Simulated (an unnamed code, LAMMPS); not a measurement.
# Squeezing and shearing glassy 68TiO2-32SiO2 (mol %) (84 atoms), part 2 of 4

How stiff is glassy 68TiO2-32SiO2 (mol %) (84 atoms), and how do its levels respond to strain?

unnamed code; Kohn-Sham DFT, PBE, PAW (set soft_2), plane waves.

The cell: 19 Ti, 9 Si and 56 O. The quench rate of 10 K/ps is many orders above laboratory rates. The starting topology of bonds comes from the classical model. Sampling is at Γ alone.

So far. Step 2 (Single point at the start): The r.m.s. force at the start is 1.1 eV/Å.

## Step 3: Cell and atoms relaxed

Cell and atoms are freed together, to release stress as well as forces.

Contents of input.yaml:

```yaml
crystal:
  lattice:
    - [10.32186, 0.0, 0.0]
    - [0.0, 10.32186, 0.0]
    - [0.0, 0.0, 10.32186]
  atoms:
    [... the 84 atom lines of step 2 ...]
kpoints:
  mp_grid: { grid: [1, 1, 1] }
hamiltonian:
  xc: pbe
scf:
  occupations: { method: gaussian, width: 0.025 }
output:
  forces: true
relax:
  f_tol: 0.05
  max_steps: 150
  cell: {}
```

Launch:

```sh
$ dft run input.yaml --threads 4 --pin off --max-ram 8192MiB --backend cpu --events-out ev --progress --plain --runs-dir out
```

Numbers of over 12 decimals in the logs are rounded to 6 here.

The log of the run:

```text
[...]
Crystal: 84 atoms, lattice volume = 1099.699 Å³
Basis set: ecut = 420 eV, 21559 PW (Γ), exchange–correlation on 144×144×144 points (8 copies of the dense FFT grid, shifted against one another)
Bands: 384, of which v1, the nominal top of the filled ones, is band 300 counted from 1 (299 counted from 0)
Symmetry: 1 space group operations
[...]
k-points: 1
[...]
SCF iter   1: F=—  HF=-85087.863259 eV  |F-HF|=—  |Δ(HF+E_count)|=         —  Δρ=4.09e-3  dr2=1.97e-1  ethr=1.77e-3  ⟨swp⟩=6.0  Hψ=1454  notcnv=0  defer=47
[...]
SCF iter  12: F=-85087.850430 eV  HF=-85087.850430 eV  |F-HF|=1.64e-9  |Δ(HF+E_count)|=   5.93e-8  Δρ=1.69e-6  dr2=3.68e-8  ethr=1.67e-11  ⟨swp⟩=3.0  Hψ=988  notcnv=0
SCF 1 converged in 12 iterations: F = -85087.850430 eV  dr2 = 3.68e-8
[...]
relax step   1: F+E_penalty+E_count = -85087.85042978 eV  Δ(F+E_penalty+E_count) = +0.000e0 eV  max|allowed force component| = 4.905e0 eV/Å  Δτ_max = 0.0000 Å  P = +4.669 GPa  Ω = 1099.699 Å³  (12 SCF iters, dr2 threshold 1.00e-7 eV, accepted)
[... from here on, the SCF cycles and remarks between the steps are left out ...]
relax step   2: F+E_penalty+E_count = -85091.78279224 eV  Δ(F+E_penalty+E_count) = -3.932e0 eV  max|allowed force component| = 3.199e0 eV/Å  Δτ_max = 0.1940 Å  P = +1.376 GPa  Ω = 1112.402 Å³  energy of the carried Pulay correction = -4.474e-2 eV  (10 SCF iters, dr2 threshold 8.40e-6 eV, accepted)
relax step   3: F+E_penalty+E_count = -85093.54373540 eV  Δ(F+E_penalty+E_count) = -1.761e0 eV  max|allowed force component| = 5.612e-1 eV/Å  Δτ_max = 0.2000 Å  P = +0.356 GPa  Ω = 1112.989 Å³  energy of the carried Pulay correction = -4.680e-2 eV  (10 SCF iters, dr2 threshold 8.40e-6 eV, accepted)
relax step   4: F+E_penalty+E_count = -85093.75820889 eV  Δ(F+E_penalty+E_count) = -2.145e-1 eV  max|allowed force component| = 3.864e-1 eV/Å  Δτ_max = 0.2000 Å  P = -0.051 GPa  Ω = 1111.644 Å³  energy of the carried Pulay correction = -4.209e-2 eV  (10 SCF iters, dr2 threshold 8.40e-6 eV, accepted)
relax step   5: F+E_penalty+E_count = -85093.51995028 eV  Δ(F+E_penalty+E_count) = +2.383e-1 eV  max|allowed force component| = 1.453e0 eV/Å  Δτ_max = 0.2000 Å  P = +0.004 GPa  Ω = 1105.211 Å³  energy of the carried Pulay correction = -1.948e-2 eV  (10 SCF iters, dr2 threshold 8.40e-6 eV, rejected (line search))
relax step   6: F+E_penalty+E_count = -85093.86750205 eV  Δ(F+E_penalty+E_count) = -1.093e-1 eV  max|allowed force component| = 2.020e-1 eV/Å  Δτ_max = 0.1000 Å  P = -0.041 GPa  Ω = 1109.657 Å³  energy of the carried Pulay correction = -3.512e-2 eV  (17 SCF iters, accepted)
relax step   7: F+E_penalty+E_count = -85093.92421476 eV  Δ(F+E_penalty+E_count) = -5.671e-2 eV  max|allowed force component| = 1.258e-1 eV/Å  Δτ_max = 0.0976 Å  P = -0.054 GPa  Ω = 1107.367 Å³  energy of the carried Pulay correction = -2.707e-2 eV  (9 SCF iters, dr2 threshold 2.55e-6 eV, accepted)
relax step   8: F+E_penalty+E_count = -85093.97342595 eV  Δ(F+E_penalty+E_count) = -4.921e-2 eV  max|allowed force component| = 2.429e-1 eV/Å  Δτ_max = 0.1500 Å  P = -0.011 GPa  Ω = 1103.739 Å³  energy of the carried Pulay correction = -1.429e-2 eV  (10 SCF iters, dr2 threshold 9.89e-7 eV, accepted)
relax step   9: F+E_penalty+E_count = -85093.99182639 eV  Δ(F+E_penalty+E_count) = -1.840e-2 eV  max|allowed force component| = 1.480e-1 eV/Å  Δτ_max = 0.0909 Å  P = +0.048 GPa  Ω = 1102.415 Å³  energy of the carried Pulay correction = -9.609e-3 eV  (8 SCF iters, dr2 threshold 3.69e-6 eV, accepted)
relax step  10: F+E_penalty+E_count = -85093.98993846 eV  Δ(F+E_penalty+E_count) = +1.888e-3 eV  max|allowed force component| = 4.732e-1 eV/Å  Δτ_max = 0.1250 Å  P = +0.106 GPa  Ω = 1099.412 Å³  energy of the carried Pulay correction = +1.017e-3 eV  (10 SCF iters, dr2 threshold 1.37e-6 eV, rejected (line search))
relax step  11: F+E_penalty+E_count = -85094.00710740 eV  Δ(F+E_penalty+E_count) = -1.528e-2 eV  max|allowed force component| = 1.088e-1 eV/Å  Δτ_max = 0.0614 Å  P = +0.037 GPa  Ω = 1102.396 Å³  energy of the carried Pulay correction = -9.541e-3 eV  (15 SCF iters, accepted)
relax step  12: F+E_penalty+E_count = -85094.01762988 eV  Δ(F+E_penalty+E_count) = -1.052e-2 eV  max|allowed force component| = 2.029e-1 eV/Å  Δτ_max = 0.1000 Å  P = -0.022 GPa  Ω = 1098.474 Å³  energy of the carried Pulay correction = +4.343e-3 eV  (10 SCF iters, dr2 threshold 7.40e-7 eV, rejected (line search))
relax step  13: F+E_penalty+E_count = -85094.02496188 eV  Δ(F+E_penalty+E_count) = -1.785e-2 eV  max|allowed force component| = 8.461e-2 eV/Å  Δτ_max = 0.0477 Å  P = +0.029 GPa  Ω = 1100.116 Å³  energy of the carried Pulay correction = -1.478e-3 eV  (15 SCF iters, accepted)
relax step  14: F+E_penalty+E_count = -85094.03365410 eV  Δ(F+E_penalty+E_count) = -8.692e-3 eV  max|allowed force component| = 1.133e-1 eV/Å  Δτ_max = 0.0489 Å  P = -0.085 GPa  Ω = 1098.776 Å³  energy of the carried Pulay correction = +3.271e-3 eV  (10 SCF iters, dr2 threshold 4.47e-7 eV, accepted)
relax step  15: F+E_penalty+E_count = -85094.04497462 eV  Δ(F+E_penalty+E_count) = -1.132e-2 eV  max|allowed force component| = 1.188e-1 eV/Å  Δτ_max = 0.0404 Å  P = -0.065 GPa  Ω = 1097.077 Å³  energy of the carried Pulay correction = +9.301e-3 eV  (9 SCF iters, dr2 threshold 8.03e-7 eV, accepted)
relax step  16: F+E_penalty+E_count = -85094.07144351 eV  Δ(F+E_penalty+E_count) = -2.647e-2 eV  max|allowed force component| = 1.612e-1 eV/Å  Δτ_max = 0.1115 Å  P = -0.067 GPa  Ω = 1092.867 Å³  energy of the carried Pulay correction = +2.428e-2 eV  (10 SCF iters, dr2 threshold 8.83e-7 eV, accepted)
relax step  17: F+E_penalty+E_count = -85094.07032354 eV  Δ(F+E_penalty+E_count) = +1.120e-3 eV  max|allowed force component| = 5.974e-1 eV/Å  Δτ_max = 0.1688 Å  P = +0.221 GPa  Ω = 1086.436 Å³  energy of the carried Pulay correction = +4.727e-2 eV  (11 SCF iters, dr2 threshold 1.62e-6 eV, rejected (line search))
relax step  18: F+E_penalty+E_count = -85094.14183735 eV  Δ(F+E_penalty+E_count) = -7.039e-2 eV  max|allowed force component| = 8.562e-2 eV/Å  Δτ_max = 0.0844 Å  P = -0.005 GPa  Ω = 1090.692 Å³  energy of the carried Pulay correction = +3.204e-2 eV  (15 SCF iters, accepted)
relax step  19: F+E_penalty+E_count = -85094.14667809 eV  Δ(F+E_penalty+E_count) = -4.841e-3 eV  max|allowed force component| = 1.818e-1 eV/Å  Δτ_max = 0.0815 Å  P = -0.073 GPa  Ω = 1089.114 Å³  energy of the carried Pulay correction = +3.768e-2 eV  (10 SCF iters, dr2 threshold 4.58e-7 eV, rejected (line search))
relax step  20: F+E_penalty+E_count = -85094.16038707 eV  Δ(F+E_penalty+E_count) = -1.855e-2 eV  max|allowed force component| = 3.819e-2 eV/Å  Δτ_max = 0.0407 Å  P = +0.003 GPa  Ω = 1089.435 Å³  energy of the carried Pulay correction = +3.653e-2 eV  (14 SCF iters, accepted)
relax step  21: F+E_penalty+E_count = -85094.15950936 eV  Δ(F+E_penalty+E_count) = +8.777e-4 eV  max|allowed force component| = 1.881e-1 eV/Å  Δτ_max = 0.0414 Å  P = +0.038 GPa  Ω = 1087.721 Å³  energy of the carried Pulay correction = +4.267e-2 eV  (14 SCF iters, rejected (line search))
relax step  22: F+E_penalty+E_count = -85094.16250620 eV  Δ(F+E_penalty+E_count) = -2.119e-3 eV  max|allowed force component| = 3.986e-2 eV/Å  Δτ_max = 0.0157 Å  P = -0.029 GPa  Ω = 1089.196 Å³  energy of the carried Pulay correction = +3.739e-2 eV  (13 SCF iters, accepted)
relax step  23: F+E_penalty+E_count = -85094.12809657 eV  Δ(F+E_penalty+E_count) = +3.441e-2 eV  max|allowed force component| = 4.011e-2 eV/Å  Δτ_max = 0.0000 Å  P = -0.066 GPa  Ω = 1089.196 Å³  stress off target by 1.86e-1 GPa  SCF on the basis re-selected at this cell (its energy is not comparable with the rows above)  (8 SCF iters)
relax step  24: F+E_penalty+E_count = -85094.13160669 eV  Δ(F+E_penalty+E_count) = -3.510e-3 eV  max|allowed force component| = 6.425e-2 eV/Å  Δτ_max = 0.0211 Å  P = +0.035 GPa  Ω = 1088.026 Å³  energy of the carried Pulay correction = +4.876e-3 eV  (10 SCF iters, dr2 threshold 8.64e-8 eV, rejected (line search))
relax step  25: F+E_penalty+E_count = -85094.13376829 eV  Δ(F+E_penalty+E_count) = -5.672e-3 eV  max|allowed force component| = 3.017e-2 eV/Å  Δτ_max = 0.0099 Å  P = +0.020 GPa  Ω = 1088.349 Å³  energy of the carried Pulay correction = +3.435e-3 eV  (13 SCF iters, accepted)
relax step  26: F+E_penalty+E_count = -85094.13197848 eV  Δ(F+E_penalty+E_count) = +1.790e-3 eV  max|allowed force component| = 3.010e-2 eV/Å  Δτ_max = 0.0000 Å  P = +0.016 GPa  Ω = 1088.349 Å³  stress off target by 3.72e-2 GPa  SCF on the basis re-selected at this cell (its energy is not comparable with the rows above)  (6 SCF iters)
[...]
SCF converged after 6 iterations
Free energy (F): -85094.131978 eV
[...]
Internal energy: -85094.131978 eV  (E = F + TS)
E sigma→0 (E₀):  -85094.131978 eV
Fermi energy:    6.156316 eV
[...]
--- Forces (eV/Å), atoms counted from 1 ---
  atom   1  Ti     0.00612074     0.00470087    -0.02474215
  atom   2  Ti     0.00403479     0.01422241    -0.00021776
  atom   3  Ti     0.01121184    -0.01111452    -0.02365690
  atom   4  Ti     0.00938222    -0.00652358    -0.00515772
  atom   5  Ti     0.00229501    -0.00763514     0.00089927
  atom   6  Ti    -0.00872655    -0.02779966     0.00505545
  atom   7  Ti    -0.00758122    -0.01026552    -0.00130915
  atom   8  Ti     0.01285243     0.00511144     0.01965968
  atom   9  Ti    -0.00421281    -0.00240988     0.02059731
  atom  10  Ti     0.01695234    -0.01582570     0.01050657
  atom  11  Ti     0.00492547     0.02641514    -0.00703392
  atom  12  Ti    -0.00475166    -0.02565443    -0.01746116
  atom  13  Ti     0.00999912    -0.00018840    -0.01001846
  atom  14  Ti     0.01890468     0.01464567     0.01213774
[...]
atom  83  O     -0.00085484    -0.00544205     0.00310712
  atom  84  O      0.00131735    -0.00212602     0.00179297
  max |Σ_I F_I| component: 1.85e-5 eV/Å
--- Stress (GPa, compression-positive) ---
       -0.002064       0.002180      -0.015988
        0.002180       0.022180       0.005716
       -0.015988       0.005715       0.029096
  P = ⅓ Tr σ = 0.0164 GPa (0.164 kbar)
--- Relaxed structure (24 steps of the walk, 17 accepted, 2 SCFs on fresh bases) ---
  F+E_penalty+E_count = -85094.13197848 eV   max|allowed force component| = 3.010e-2 eV/Å   (the final SCF, on the basis selected at the relaxed cell)
  cell:  # Å, volume = 1088.3490 Å³
    - [10.430298, -0.024199, -0.113396]
    - [-0.024199, 10.147856, -0.067660]
    - [-0.113396, -0.067660, 10.284208]
  atoms:
    - { symbol: Ti, position: [0.710636, 0.460412, 0.648294] }
    - { symbol: Ti, position: [0.189597, 0.431385, 0.906189] }
    - { symbol: Ti, position: [0.590258, 0.744264, 0.305944] }
    - { symbol: Ti, position: [0.441846, 0.312680, 0.150469] }
[...]
- { symbol: O, position: [0.090354, 0.452360, 0.069846] }
```

Elapsed: 5.8 min, on 4 threads of Arm Neoverse V2, shared host; peak memory 1.5 GiB; 22 min of CPU time.

The relaxation converged after 24 steps, with a largest force component of 0.030 eV/Å.

(Part 2 of 4 ends here.)

[Logs are printed without paths, hosts, clocks, repeated set-up lines and the standing remarks that a program may print on its own settings, such as how far it seeks lower states.]

[Hosts, paths, dates, database ids (printed as entryN), source tags and the programs' standing remarks are cut or masked in the printed files.]
